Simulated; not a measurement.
## NaHfAl3: relaxing a made-up structure

The structure is tetragonal, space group I4mm (No. 107). The conventional cell has a = 3.953 Å, b = 3.953 Å, c = 15.208 Å, α = 90.00°, β = 90.00°, γ = 90.00°. Hf has 8 Al at 2.80 to 2.88 Å nearest. Al has 6 Al at 2.79 to 2.82 Å and 2 Hf at 2.88 Å and 2 Na at 3.27 Å nearest. Nearest to Al lie 4 Hf at 2.80 Å and 4 Al at 2.82 Å and 1 Na at 2.98 Å. Nearest to Na lie 5 Al at 2.98 to 3.27 Å. Farther neighbours are not listed.

```xyz
5
Lattice="-1.9764 1.9764 7.6039 1.9764 -1.9764 7.6039 1.9764 1.9764 -7.6039" Properties=species:S:1:pos:R:3 pbc="T T T"
Hf    0.0000    0.0000   13.8364
Al    0.0000    1.9764    4.1328
Al    1.9764    0.0000    4.1328
Al    0.0000    0.0000    6.1473
Na    0.0000    0.0000    9.1300
```

```
method               : DFT, PBE, plane-wave PAW, files of the set soft_1, scalar-relativistic, no spin, cell and ions relaxed at zero pressure; PAW set soft_1
program              : unnamed code
settings             : cutoff 420 eV, 9×9×9 k-mesh, Fermi-Dirac occupations, smearing width 0.05 eV, PAW set soft 1
cost                 : 1 run, 1.8 min in all on 4 threads of Arm Neoverse V1, shared host (the runs of this entry)
notes                : Spin-orbit coupling is left out, which can matter for elements this heavy.
space group, relaxed : I4mm
conventional cell    : a = 3.953, b = 3.953, c = 15.208 Å; α = 90.0°, β = 90.0°, γ = 90.0°
volume per atom      : 23.76 Å³ (guess 21.10)
```

NaHfAl3 relaxes to I4mm with a = 3.953, b = 3.953 and c = 15.208 Å. The guessed volume was 11 % too small.

[Logs are printed without paths, hosts, clocks, repeated set-up lines and the standing remarks that a program may print on its own settings, such as how far it seeks lower states.]

[Hosts, paths, dates, database ids (printed as entryN), source tags and the programs' standing remarks are cut or masked in the printed files.]
